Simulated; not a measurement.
# Quasiparticle gap of MoSi2N4/MoSi2N4 (MoSi2N4 type multilayer)

How far does one-shot GW move the PBEsol gap of MoSi2N4/MoSi2N4 (MoSi2N4 type multilayer)?

Main program and level: unnamed code; PBEsol, then G0W0 on it, plane waves, PAW.

## (1) The starting structure

The cell holds 14 atoms: 2 Mo, 8 N and 4 Si. Its edges and angles: a = 2.910 Å, b = 2.910 Å, c = 61.400 Å, α = 90.0°, β = 90.0°, γ = 120.0°. It derives from Mo1N4Si2. Regions: layer 1 (MoSi2N4), 7 atoms (1 Mo, 4 N and 2 Si); layer 2 (MoSi2N4), 7 atoms (1 Mo, 4 N and 2 Si). Vacuum lies along c.

As a file:

```cif
data_structure
_symmetry_space_group_name_H-M 'P 1'
_symmetry_Int_Tables_number 1
_cell_length_a 2.9100
_cell_length_b 2.9100
_cell_length_c 61.4000
_cell_angle_alpha 90.000
_cell_angle_beta 90.000
_cell_angle_gamma 120.000
_cell_volume 450.28
loop_
_atom_site_label
_atom_site_type_symbol
_atom_site_fract_x
_atom_site_fract_y
_atom_site_fract_z
_atom_site_occupancy
Mo1 Mo 0.00000 0.00000 0.41775 1
N2 N 0.33333 0.66667 0.43811 1
N3 N 0.33333 0.66667 0.39739 1
Si4 Si 0.33333 0.66667 0.46661 1
Si5 Si 0.33333 0.66667 0.36889 1
N6 N 0.66667 0.33333 0.47476 1
N7 N 0.66667 0.33333 0.36075 1
Mo8 Mo 0.00000 0.00000 0.58225 1
N9 N 0.66667 0.33333 0.60261 1
N10 N 0.66667 0.33333 0.56189 1
Si11 Si 0.66667 0.33333 0.63111 1
Si12 Si 0.66667 0.33333 0.53339 1
N13 N 0.33333 0.66667 0.63925 1
N14 N 0.33333 0.66667 0.52524 1
```

The start is a generated structure, not a measured one. At the settings of the band run the largest force is still 0.09 eV/Å. The Coulomb interaction is cut off across the vacuum.

The logs state that the PAW files were generated under PBE.

## (2) Relaxing the structure

The structure is relaxed first.

This step: DFT, PBEsol-D3(BJ), plane waves, PAW; PAW set soft_1.

File input.yaml:

```yaml
crystal:
  lattice:
    - [2.91, 0.0, 0.0]
    - [-1.455, 2.520133925, 0.0]
    - [0.0, 0.0, 61.4]
  atoms:
    - { symbol: Mo, position: [0.0, 0.0, 0.417752443] }
    - { symbol: "N", position: [0.3333333333, 0.6666666667, 0.4381107492] }
    - { symbol: "N", position: [0.3333333333, 0.6666666667, 0.3973941368] }
    - { symbol: Si, position: [0.3333333333, 0.6666666667, 0.4666123779] }
    - { symbol: Si, position: [0.3333333333, 0.6666666667, 0.3688925081] }
    - { symbol: "N", position: [0.6666666667, 0.3333333333, 0.4747557003] }
    - { symbol: "N", position: [0.6666666667, 0.3333333333, 0.3607491857] }
    - { symbol: Mo, position: [0.0, 0.0, 0.582247557] }
    - { symbol: "N", position: [0.6666666667, 0.3333333333, 0.6026058632] }
    - { symbol: "N", position: [0.6666666667, 0.3333333333, 0.5618892508] }
    - { symbol: Si, position: [0.6666666667, 0.3333333333, 0.6311074919] }
    - { symbol: Si, position: [0.6666666667, 0.3333333333, 0.5333876221] }
    - { symbol: "N", position: [0.3333333333, 0.6666666667, 0.6392508143] }
    - { symbol: "N", position: [0.3333333333, 0.6666666667, 0.5252442997] }
  periodic: [true, true, false]
kpoints:
  mp_grid: { grid: [9, 9, 1] }
hamiltonian:
  xc: pbesol
  dispersion: d3bj
  pseudopotentials: { kind: paw, paw: { folder: soft_1 }, xc_functional: pbe }
scf:
  occupations: { method: fermi_dirac, width: 0.02 }
relax:
  f_tol: 0.01
  max_steps: 100
  cell: {}
output:
  write_density: true
  write_potential: true
  elf: true
  volumetric_format: npy
```

Run with:

```
$ dft run input.yaml --threads 2 --pin off --max-ram 92160MiB --backend cuda --events-out ev --progress --plain --runs-dir out --devices 1 --max-vram 13GiB
```

Numbers of over 12 decimals in the logs are rounded to 6 here.

Log:

```text
GPUs: using 1 of 1 available (devices: 1).
Engine: dft, x86_64-unknown-linux-gnu
Pseudopotentials: kind: paw
Pseudopotential: Mo, paw, valence charge 14, recommended cutoff 420 eV (normal), soft_1/Mo.paw
Pseudopotential: N, paw, valence charge 5, recommended cutoff 420 eV (normal), soft_1/N.paw
Pseudopotential: Si, paw, valence charge 4, recommended cutoff 420 eV (normal), soft_1/Si.paw
Functional definition: PBEsol
  exchange = pbesol_x
  correlation = pbesol_c
device memory: the entry about to start is reckoned to put 3.4 GiB on a device that reports 42.0 GiB free (of which the cap on the GPU budget leaves the run 13.0 GiB)
GPU FFT provider: cuFFT
GPU libraries: cuBLAS 13.8.2, cuFFT 12.4.0, cuSOLVER 12.3.4
Crystal: 14 atoms, lattice volume = 450.282 Å³
Basis set: ecut = 420 eV, 8761 PW (Γ), exchange–correlation on 40×40×864 points (8 copies of the dense FFT grid, shifted against one another)
Bands: 56, of which v1, the nominal top of the filled ones, is band 42 counted from 1 (41 counted from 0)
Symmetry: 12 space group operations
Space group: P-3m1 (ITA 164), of the structure as read, at distance tolerance 7.7e-5 Å
k-points: 12 of 81
Non-local potential: Mo, projectors of the file, l = 0: 3, l = 1: 2, l = 2: 2, l = 3: 1
Non-local potential: N, projectors of the file, l = 0: 2, l = 1: 2, l = 2: 1
Non-local potential: Si, projectors of the file, l = 0: 2, l = 1: 2, l = 2: 1
PAW form: soft (Blöchl's): semilocal exchange-correlation on the pseudo side does not see the compensation charge
PAW frozen core: Mo, regenerated for the run's functional, and the local potential with it (the file was generated under x = pbe(κ = 0.804, μ = 0.219515), c = pbe(β = 0.066725))
PAW frozen core: N, regenerated for the run's functional, and the local potential with it (the file was generated under x = pbe(κ = 0.804, μ = 0.219515), c = pbe(β = 0.066725))
PAW frozen core: Si, regenerated for the run's functional, and the local potential with it (the file was generated under x = pbe(κ = 0.804, μ = 0.219515), c = pbe(β = 0.066725))
PAW one-centre angular grid: Mo, 590 points (default); XC on 64 Gauss nodes
PAW one-centre angular grid: N, 110 points (default); XC on 64 Gauss nodes
PAW one-centre angular grid: Si, 110 points (default); XC on 64 Gauss nodes
Initial density: superposition of atomic densities (neutral atoms: chi_scale 0, normalization atom)
Initial wavefunctions: pseudopotential atomic-orbital guess
GPU buffer pool allocated for 172800 grid points (all kernels)
GPU transforms: local potential and band sums: pruned to the plane-wave sphere, on 20×20×432
Functional: x = pbesol(κ = 0.804, μ = 0.123457), c = pbesol(β = 0.046)
SCF iter   1: F=—  HF=-15345.219678 eV  |F-HF|=—  |Δ(HF+E_count)|=         —  Δρ=1.12e-1  dr2=6.79e1  ethr=3.10e-3  ⟨swp⟩=13.4  Hψ=5150  notcnv=0  defer=17
preconditioner: auto → Resta (q_TF=auto, 2.062 Å⁻¹)  ε∞=2.1  [insulator: Δε(μ)=1.951 eV  Ē_g=13.513 eV  σ=0.020 eV  W_gap=1.00  n_scr=40 (ndim 8)  ℏωp=14.4 eV  f_vac=0.661  D(μ)=0.00/eV (n_scr^D=0)  ε∞_Penn≈2.1  vacuum switching on, ρ_ref=1.3e-2 e/Å³]
SCF iter   2: F=—  HF=-15331.697041 eV  |F-HF|=—  |Δ(HF+E_count)|=    1.35e1  Δρ=6.90e-2  dr2=3.27e1  ethr=3.10e-3  ⟨swp⟩=6.4  Hψ=2587  notcnv=0  defer=80
SCF iter   3: F=—  HF=-15327.522324 eV  |F-HF|=—  |Δ(HF+E_count)|=    4.17e0  Δρ=2.48e-2  dr2=3.08e0  ethr=3.10e-3  ⟨swp⟩=5.2  Hψ=1850  notcnv=0  defer=83
SCF iter   4: F=—  HF=-15326.926270 eV  |F-HF|=—  |Δ(HF+E_count)|=   5.96e-1  Δρ=1.08e-2  dr2=3.06e-1  ethr=3.10e-3  ⟨swp⟩=2.6  Hψ=1036  notcnv=0  defer=88
SCF iter   5: F=—  HF=-15326.943111 eV  |F-HF|=—  |Δ(HF+E_count)|=   1.68e-2  Δρ=4.74e-3  dr2=1.47e-1  ethr=3.64e-4  ⟨swp⟩=3.1  Hψ=1403  notcnv=0  defer=88
SCF iter   6: F=—  HF=-15326.921493 eV  |F-HF|=—  |Δ(HF+E_count)|=   2.16e-2  Δρ=2.37e-3  dr2=3.84e-2  ethr=1.75e-4  ⟨swp⟩=3.1  Hψ=1110  notcnv=0  defer=88
SCF iter   7: F=—  HF=-15326.920797 eV  |F-HF|=—  |Δ(HF+E_count)|=   6.95e-4  Δρ=1.13e-3  dr2=2.84e-2  ethr=4.57e-5  ⟨swp⟩=3.5  Hψ=1499  notcnv=0  defer=88
SCF iter   8: F=—  HF=-15326.917523 eV  |F-HF|=—  |Δ(HF+E_count)|=   3.27e-3  Δρ=2.77e-4  dr2=9.83e-4  ethr=3.39e-5  ⟨swp⟩=3.6  Hψ=1162  notcnv=0  defer=88
SCF iter   9: F=—  HF=-15326.917645 eV  |F-HF|=—  |Δ(HF+E_count)|=   1.21e-4  Δρ=1.36e-4  dr2=1.18e-4  ethr=1.17e-6  ⟨swp⟩=3.2  Hψ=1414  notcnv=0  defer=88
SCF iter  10: F=—  HF=-15326.917610 eV  |F-HF|=—  |Δ(HF+E_count)|=   3.43e-5  Δρ=5.39e-5  dr2=1.61e-5  ethr=1.40e-7  ⟨swp⟩=3.2  Hψ=1328  notcnv=0  defer=88
SCF iter  11: F=—  HF=-15326.917711 eV  |F-HF|=—  |Δ(HF+E_count)|=   1.01e-4  Δρ=1.86e-5  dr2=2.04e-6  ethr=1.91e-8  ⟨swp⟩=3.6  Hψ=1456  notcnv=0  defer=88
SCF iter  12: F=-15326.917711 eV  HF=-15326.917711 eV  |F-HF|=4.30e-8  |Δ(HF+E_count)|=   5.37e-8  Δρ=3.79e-6  dr2=9.40e-8  ethr=1.19e-10  ⟨swp⟩=15.2  Hψ=7977  notcnv=0
SCF 1 converged in 12 iterations: F = -15326.917711 eV  dr2 = 9.40e-8
  greatest PAW one-centre occupation: 0.999 electrons in one spin orbital (limit 2), on the Mo atom at site 7 (counted from 0), in its partial waves of l = 0
[...]
relax step   6: F+E_penalty+E_count = -15327.08781328 eV  Δ(F+E_penalty+E_count) = -3.846e-5 eV  max|allowed force component| = 2.389e-3 eV/Å  Δτ_max = 0.0035 Å  P = +0.006 N/m  Ω = 440.881 Å³  energy of the carried Pulay correction = +5.234e-3 eV  fix = [c, alpha, beta]  reactions: c +0.000 N/m  (7 SCF iters, dr2 threshold 9.96e-8 eV, accepted)
relax step   7: F+E_penalty+E_count = -15327.08320216 eV  Δ(F+E_penalty+E_count) = +4.611e-3 eV  max|allowed force component| = 2.300e-3 eV/Å  Δτ_max = 0.0000 Å  P = -0.135 N/m  Ω = 440.881 Å³  fix = [c, alpha, beta]  reactions: c -0.000 N/m  stress off target by 1.35e-1 N/m on what of the cell is left free  SCF on the basis re-selected at this cell (its energy is not comparable with the rows above)  (9 SCF iters)
relax step   8: F+E_penalty+E_count = -15327.08325480 eV  Δ(F+E_penalty+E_count) = -5.264e-5 eV  max|allowed force component| = 2.277e-4 eV/Å  Δτ_max = 0.0011 Å  P = -0.002 N/m  Ω = 440.803 Å³  energy of the carried Pulay correction = +4.378e-5 eV  fix = [c, alpha, beta]  reactions: c -0.000 N/m  (7 SCF iters, dr2 threshold 6.16e-9 eV, accepted)
relax step   9: F+E_penalty+E_count = -15327.08322978 eV  Δ(F+E_penalty+E_count) = +2.502e-5 eV  max|allowed force component| = 2.285e-4 eV/Å  Δτ_max = 0.0000 Å  P = -0.003 N/m  Ω = 440.803 Å³  fix = [c, alpha, beta]  reactions: c -0.000 N/m  stress off target by 2.55e-3 N/m on what of the cell is left free  SCF on the basis re-selected at this cell (its energy is not comparable with the rows above)  (7 SCF iters)
basis re-selected at this cell: Δ(F+E_penalty+E_count) = +2.502e-5 eV, ΔP = -0.001 N/m vs the last step (what re-selecting the basis moved, of the pressure what is left beyond the Pulay correction that the steps carried, after the strain that the cell walked since its last selection, with what the two solves' SCF thresholds leave and, on support functions, any second-order correction that the steps lacked; it is no m [...]
WARN: The output density's exchange-correlation potential varies sharply where the density is thin. Do not read a vacuum level from v_tot or v_xc, or from such a field of the output density. On a cell that repeats whose density bears no net charge and no dipole along the vacuum's axis use v_es (v_loc + v_h of the components); under efield.dipole_correction with no amplitude use v_es + v_field, which holds any externa [...]
SCF converged after 7 iterations
Free energy (F): -15327.083230 eV
Harris-Foulkes:  -15327.083230 eV  (|F-HF|=7.59e-10)
Internal energy: -15327.083230 eV  (E = F + TS)
E sigma→0 (E₀):  -15327.083230 eV
Fermi energy:    -4.495609 eV
--- Per-component energies (eV) ---
  E_band       = -1638.541444
  E_kinetic    = 2076.995932
  E_local      = -825337.820190  (includes V_loc(G=0)·N_el)
  E_nonlocal   = 663.064256
  E_hartree    = 411347.458042
  E_xc         = -1056.811287
  E_vxc        = -1244.743785  (∫ρ·V_xc dr)
  E_paw        = -9286.340132  (= ΣΔE_a)
  E_vpaw       = -490.960985  (= ΣTr[D̂ρ^β])
  E_aug_tail   = 0.006950  (compensation charges beyond the density's cutoff)
  E_ewald      = 406268.831377
  E_disp       = -3.237810  (pairwise vdW)
  E_core_change = 0.769633  (= ΣΔE_core)
  E_smearing   = -0.000000  (= −TS)
  E_closure    = -0.000000  (closes the sum)
  Σ components = -15327.083230   (vs F -15327.083230, Δ=0.00e0)
--- Forces (eV/Å), atoms counted from 1 ---
  atom   1  Mo    -0.00000000    -0.00000000     0.00022853
  atom   2  N      0.00000000    -0.00000000     0.00003952
  atom   3  N     -0.00000000    -0.00000000     0.00000036
  atom   4  Si     0.00000000    -0.00000000     0.00011990
  atom   5  Si    -0.00000000    -0.00000000     0.00010299
  atom   6  N      0.00000000     0.00000000     0.00011599
  atom   7  N      0.00000000     0.00000000     0.00012991
  atom   8  Mo     0.00000000     0.00000000    -0.00022853
  atom   9  N     -0.00000000     0.00000000    -0.00000036
  atom  10  N      0.00000000     0.00000000    -0.00003952
  atom  11  Si     0.00000000     0.00000000    -0.00010299
  atom  12  Si     0.00000000     0.00000000    -0.00011990
  atom  13  N     -0.00000000    -0.00000000    -0.00012991
  atom  14  N     -0.00000000    -0.00000000    -0.00011599
  max |Σ_I F_I| component: 7.40e-17 eV/Å
--- 2D stress c σ (N/m, compression-positive) ---
       -0.002553      -0.000000      -0.000000
        0.000000      -0.002553      -0.000000
       -0.000000      -0.000000      -0.000000
  P = ½ c Tr σ = -0.0026 N/m
--- Band table (eV; the first three rows and the last of 12) ---
  k-point 0: bands = [... 38 lower, -8.0098, -7.3559, -5.4428, -5.3201, -2.5562, -2.5562, -2.5550, -2.5550, ... 10 higher]
  k-point 1: bands = [... 38 lower, -7.6916, -7.3251, -5.6939, -5.6414, -2.7530, -2.6720, -2.6003, -2.5999, ... 10 higher]
  k-point 2: bands = [... 38 lower, -7.8481, -7.4477, -6.4364, -6.4152, -2.6821, -2.6594, -2.6573, -2.5769, ... 10 higher]
  k-point 11: bands = [... 38 lower, -7.7391, -7.7391, -5.7865, -5.7865, -3.6435, -3.6435, -1.2085, -1.2085, ... 10 higher]
  ° read free of the cell's end (the report's vacuum.weakly_bound_levels)
--- Relaxed structure (7 steps of the walk, 7 accepted, 2 SCFs on fresh bases) ---
  F+E_penalty+E_count = -15327.08322978 eV   max|allowed force component| = 2.285e-4 eV/Å   (the final SCF, on the basis selected at the relaxed cell)
  cell:  # Å, volume = 440.8035 Å³
    - [2.879208, 0.0, 0]
    - [-1.439604, 2.493467, 0]
    - [0, 0, 61.4]
  atoms:
    - { symbol: Mo, position: [0, 0, 0.421690] }
    - { symbol: N, position: [0.333333, 0.666667, 0.441763] }
    - { symbol: N, position: [0.333333, 0.666667, 0.401601] }
    - { symbol: Si, position: [0.333333, 0.666667, 0.469997] }
    - { symbol: Si, position: [0.333333, 0.666667, 0.373341] }
    - { symbol: N, position: [0.666667, 0.333333, 0.478150] }
    - { symbol: N, position: [0.666667, 0.333333, 0.365016] }
    - { symbol: Mo, position: [0, 0, 0.578310] }
    - { symbol: N, position: [0.666667, 0.333333, 0.598399] }
    - { symbol: N, position: [0.666667, 0.333333, 0.558237] }
    - { symbol: Si, position: [0.666667, 0.333333, 0.626659] }
    - { symbol: Si, position: [0.666667, 0.333333, 0.530003] }
    - { symbol: N, position: [0.333333, 0.666667, 0.634984] }
    - { symbol: N, position: [0.333333, 0.666667, 0.521850] }
```

Wall time 40 s (1 × NVIDIA H100 80GB HBM3 (shared by 6 runs) with 2 threads of AMD EPYC 7R13 (Zen 3), shared host); peak memory 1.1 GiB.

Step by step:

| step | energy less that of the first step (eV) | largest force component (eV/Å) | volume (Å³) |
| --- | --- | --- | --- |
| 1 | 0.0000 | 0.3481 | 450.28 |
| 2 | -0.1516 | 0.2580 | 442.84 |
| 3 | -0.1652 | 0.1966 | 440.09 |
| 4 | -0.1697 | 0.0788 | 440.66 |
| 5 | -0.1701 | 0.0399 | 440.80 |
| 6 | -0.1701 | 0.0024 | 440.88 |
| 7* | -0.1655 | 0.0023 | 440.88 |
| 8 | -0.1655 | 0.0002 | 440.80 |
| 9* | -0.1655 | 0.0002 | 440.80 |

Relaxation steps marked * repeat the geometry before them on a plane-wave basis chosen anew for their cell, so energy and pressure can jump there.

Forces are held to the 12 operations that the run works with; a distortion that breaks them can't arise in this run.

| cell as run | before | after | change |
| --- | --- | --- | --- |
| a (Å) | 2.910 | 2.879 | -1.1 % |
| b (Å) | 2.910 | 2.879 | -1.1 % |

The atoms that moved most (Å, along periodic axes as changes of fractional coordinates times the final cell, across vacuum about the mean position):

| atom | dx | dy | dz | length |
| --- | --- | --- | --- | --- |
| Si5 | 0.000 | 0.000 | 0.273 | 0.273 |
| Si11 | 0.000 | 0.000 | -0.273 | 0.273 |
| N13 | 0.000 | 0.000 | -0.262 | 0.262 |
| N7 | 0.000 | 0.000 | 0.262 | 0.262 |
| N9 | 0.000 | 0.000 | -0.258 | 0.258 |
| N3 | 0.000 | 0.000 | 0.258 | 0.258 |
| Mo8 | 0.000 | 0.000 | -0.242 | 0.242 |
| Mo1 | 0.000 | 0.000 | 0.242 | 0.242 |

Final coordinates:

```xyz
14
Lattice="2.8792 0.0000 0.0000 -1.4396 2.4935 0.0000 0.0000 0.0000 61.4000" Properties=species:S:1:pos:R:3
Mo    0.0000    0.0000   25.8918
N     0.0000    1.6623   27.1243
N     0.0000    1.6623   24.6583
Si    0.0000    1.6623   28.8578
Si    0.0000    1.6623   22.9231
N     1.4396    0.8312   29.3584
N     1.4396    0.8312   22.4120
Mo    0.0000    0.0000   35.5082
N     1.4396    0.8312   36.7417
N     1.4396    0.8312   34.2757
Si    1.4396    0.8312   38.4769
Si    1.4396    0.8312   32.5422
N     0.0000    1.6623   38.9880
N     0.0000    1.6623   32.0416
```

The program's warnings for this run: band table not solved further; xc potential rough in thin density.

(Part 1 of 3 ends here.)

[Paths, hosts, dates, memory and timing lines, banners, echoed tables and standing remarks are left out of the program output.]

[Logs are printed without paths, hosts, clocks, repeated set-up lines and the standing remarks that a program may print on its own settings, such as how far it seeks lower states.]

[Runs of the session that timed out or met a known fault of the program may be left out.]

[Cells called generated may have been cut or substituted from an entry of the Crystallography Open Database or the Materials Project.]

[Hosts, paths, dates, database ids (printed as entryN), source tags and the programs' standing remarks are cut or masked in the printed files.]
